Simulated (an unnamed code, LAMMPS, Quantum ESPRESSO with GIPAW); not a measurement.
# Al14Sr4O25: predicting 17O, 87Sr and 27Al parameters site by site

The model is an aluminate glass of 43 atoms, Al14Sr4O25, relaxed by DFT.

```
Al Sr O
1.0
     8.26121    0.09309    0.31443
     0.09309    8.41934   -0.49926
     0.31443   -0.49926    8.34055
Al Sr O
14 4 25
Direct
  0.16604 0.25605 0.37058
  0.71458 0.18125 0.10611
  0.49229 0.08814 0.40676
  0.75899 0.91836 0.56099
  0.37281 0.44527 0.58671
  0.42788 0.76711 0.58368
  0.56348 0.94477 0.89592
  0.95555 0.36665 0.13465
  0.00714 0.46065 0.77696
  0.90087 0.81495 0.85423
  0.13858 0.06098 0.00033
  0.03448 0.13288 0.66959
  0.66615 0.24286 0.72803
  0.26783 0.74871 0.93332
  0.11195 0.81011 0.31045
  0.34100 0.36469 0.98089
  0.77649 0.50826 0.48822
  0.58988 0.72185 0.20300
  0.71741 0.83861 0.97356
  0.90979 0.63227 0.73230
  0.65651 0.10803 0.54581
  0.39527 0.90200 0.43890
  0.30084 0.67522 0.72602
  0.81646 0.77790 0.39776
  0.37671 0.26811 0.43001
  0.52259 0.39404 0.71998
  0.61676 0.15484 0.91070
  0.04776 0.46635 0.98023
  0.21892 0.18076 0.16141
  0.59997 0.05895 0.21916
  0.16591 0.39284 0.63183
  0.90618 0.96039 0.70668
  0.47852 0.58293 0.46403
  0.06789 0.84993 0.98270
  0.07189 0.09379 0.45866
  0.17331 0.13872 0.81564
  0.59202 0.85145 0.68770
  0.73526 0.39216 0.17230
  0.87334 0.29670 0.71668
  0.92832 0.15358 0.06628
  0.36032 0.93571 0.95849
  0.03346 0.41756 0.32605
  0.32899 0.64736 0.08900
```

Atoms are numbered through the whole cell, in this order.

```csv
atom,surroundings,further,mean bond (Å),bridge angle (°)
Al1,Al[4],next 5 Al (an anion bridges three),1.817,121
Al2,Al[4],next 5 Al (an anion bridges three) (a shared edge),1.798,112
Al3,Al[4],next 6 Al (an anion bridges three),1.790,132
Al4,Al[4],next 6 Al (an anion bridges three),1.790,-
Al5,Al[5],next 6 Al (an anion bridges three) (a shared edge),1.898,125
Al6,Al[4],next 5 Al (an anion bridges three) (a shared edge),1.781,115
Al7,Al[4],next 7 Al (an anion bridges three),1.781,116
Al8,Al[4],next 4 Al (an anion bridges three) (a shared edge),1.802,110
Al9,Al[4],next 5 Al (an anion bridges three),1.770,130
Al10,Al[4],next 6 Al (an anion bridges three),1.787,120
Al11,Al[5],next 7 Al (an anion bridges three) (a shared edge),1.877,132
Al12,Al[4],next 6 Al (an anion bridges three),1.810,118
Al13,Al[4],next 7 Al (an anion bridges three),1.778,138
Al14,Al[4],next 5 Al (an anion bridges three) (a shared edge),1.778,-
Sr15,Sr[5],-,2.677,-
Sr16,Sr[6],-,2.599,-
Sr17,Sr[7],-,2.676,-
Sr18,Sr[7],-,2.682,-
O19,bridging Al-O-Al,near 1 Sr,1.748,116
O20,bridging Al-O-Al,near 1 Sr,1.738,125
O21,O on 3 (AlAlAl),-,1.822,-
O22,bridging Al-O-Al,near 2 Sr,1.802,130
O23,O on 3 (AlAlAl),-,1.914,-
O24,non-bridging Al-O,near 3 Sr,1.729,-
O25,O on 3 (AlAlAl),-,1.825,-
O26,bridging Al-O-Al,near 2 Sr,1.771,138
O27,O on 3 (AlAlAl),near 1 Sr,1.832,-
O28,bridging Al-O-Al,near 1 Sr,1.755,130
O29,bridging Al-O-Al,near 1 Sr,1.786,140
O30,bridging Al-O-Al,near 1 Sr,1.731,134
O31,bridging Al-O-Al,-,1.779,136
O32,O on 3 (AlAlAl),-,1.832,-
O33,bridging Al-O-Al,near 2 Sr,1.801,100
O34,O on 3 (AlAlAl),near 1 Sr,1.846,-
O35,bridging Al-O-Al,near 1 Sr,1.776,113
O36,bridging Al-O-Al,near 1 Sr,1.745,124
O37,O on 3 (AlAlAl),-,1.806,-
O38,bridging Al-O-Al,near 2 Sr,1.822,89
O39,O on 3 (AlAlAl),near 1 Sr,1.834,-
O40,O on 3 (AlAlAl),-,1.843,-
O41,O on 3 (AlAlAl),-,1.858,-
O42,bridging Al-O-Al,near 1 Sr,1.800,110
O43,non-bridging Al-O,near 3 Sr,1.739,-
```

**Question.** What NMR parameters does DFT with PBE give for these sites (GIPAW shieldings, PAW field gradients)?

To turn shieldings into shifts, lines fitted to measured solids are used. 27Al: δ = (560.1 − σ) / 0.902, zero at aqueous Al3+, fitted to 7 measured sites in Al2O3, Al2PO4(OH)3, Al2SiO5, AlOOH, AlPO4 and Na2Al2B2O7, with a scatter of 4.0 ppm (standard error over the points kept). Those crystals were relaxed in atoms and cell by the unnamed code on the PAW set used for this model (soft_1). The σ that goes into the line is σ_iso plus the shape term of a spherical sample, 8.1 ppm here. Of the shifts, some of 27Al (fitted from 12.6 to 70.3 ppm) lie beyond the fitted range, where the error can exceed the scatter.

σ_iso holds no macroscopic shape term. C_Q is for 17O, 87Sr and 27Al.

```csv
atom,σ_iso (ppm),span (ppm),δ_iso (ppm),C_Q (MHz),η_Q
Al1,498.0,73.6,59.8,6.53,0.79
Al2,481.6,81.0,78.0,-12.78,0.22
Al3,484.1,55.9,75.3,8.97,0.32
Al4,473.6,101.2,86.9,-11.93,0.59
Al5,505.4,86.2,51.6,-9.95,0.60
Al6,473.6,33.7,86.9,9.25,0.74
Al7,479.1,79.1,80.8,-11.83,0.23
Al8,474.5,68.7,85.9,9.66,0.28
Al9,475.9,64.1,84.4,10.67,0.04
Al10,482.3,49.7,77.2,7.03,0.84
Al11,502.3,125.0,55.1,9.72,0.86
Al12,490.5,126.2,68.1,-15.59,0.41
Al13,480.2,41.2,79.5,-5.88,0.71
Al14,470.4,87.4,90.4,-9.56,0.90
Sr15,2975,256,-,81.0,0.59
Sr16,2819,287,-,66.5,0.40
Sr17,2848,128,-,39.6,0.82
Sr18,2870,219,-,68.7,0.31
O19,154.8,-,-,2.88,0.77
O20,178.4,-,-,2.33,0.67
O21,192.0,-,-,3.42,0.21
O22,161.8,-,-,-2.87,0.26
O23,177.5,-,-,2.74,0.81
O24,84.2,-,-,-1.64,0.57
O25,191.3,-,-,3.78,0.37
O26,177.8,-,-,-2.76,0.53
O27,207.0,-,-,2.90,0.34
O28,179.9,-,-,-2.82,0.36
O29,100.2,-,-,2.73,0.69
O30,185.7,-,-,-2.87,0.53
O31,155.7,-,-,2.73,0.55
O32,196.8,-,-,3.07,0.34
O33,139.2,-,-,-1.72,0.71
O34,193.4,-,-,2.16,0.57
O35,172.4,-,-,2.08,0.58
O36,179.5,-,-,-2.47,0.65
O37,185.1,-,-,3.47,0.21
O38,182.9,-,-,-1.82,0.69
O39,202.0,-,-,2.86,0.64
O40,174.9,-,-,2.72,0.54
O41,172.8,-,-,2.74,0.98
O42,155.0,-,-,-2.13,0.72
O43,50.3,-,-,2.02,0.61
```

Non-bridging oxygens have smaller couplings than bridging ones (mean P_Q 1.9 against 2.6 MHz), as their bonds to the modifiers are more ionic. Higher coordination shields Al: the mean shift drops by 26 ppm for each further neighbour. A cell this small, quenched at 20 K/ps, samples local units but gives no reliable shares of them. Strain and the lack of motion tend to raise the couplings of tetrahedral and modifier sites above measured ones. Non-bridging oxygen on aluminium is rare in real glasses unless modifiers are in large excess, and a fast quench makes more of it. In tests on four oxide crystals this set-up gave field gradients 4 to 9 % above those of a second PAW code at oxygen, and 6 % below at Al in corundum. Semilocal functionals place the empty d states of Sr too low, which deshields neighbouring O and F too much. The response used a single k-point, (¼, ¼, ¼). In tests on three oxide cells of about 25 atoms that left errors of 1 to 3.5 ppm on Si and Al, under 1 ppm on B, Li and H and 5 to 12 ppm on O (r.m.s., against a shifted 2×2×2 mesh); other nuclei were not tested. Spans missed by up to 10 ppm on Si and Al and by tens of ppm on O, so none are given for anions.

Wall times in the study that this comes from, which may hold more runs than are used here (PBE, Sr4Al14O25, 43 atoms), on shared hosts:

| program | run | k-mesh | cutoff | hardware | wall time |
| --- | --- | --- | --- | --- | --- |
| unnamed code | SCF and fields at the nuclei | 2×2×2 | 420 eV | 4 threads of Arm Neoverse V1 | 27 s |

Each time is that of one step. Some steps read the files of earlier runs, which need not all be listed here.

[Logs are printed without paths, hosts, clocks, repeated set-up lines and the standing remarks that a program may print on its own settings, such as how far it seeks lower states.]

[Hosts, paths, dates, database ids (printed as entryN), source tags and the programs' standing remarks are cut or masked in the printed files.]

[Where a shifted k mesh is named, it is that of the shielding runs; field gradients and relaxations by the unnamed code can have run on the unshifted mesh.]

[This study's Quantum ESPRESSO runs used a patched development version (8.0dev).]
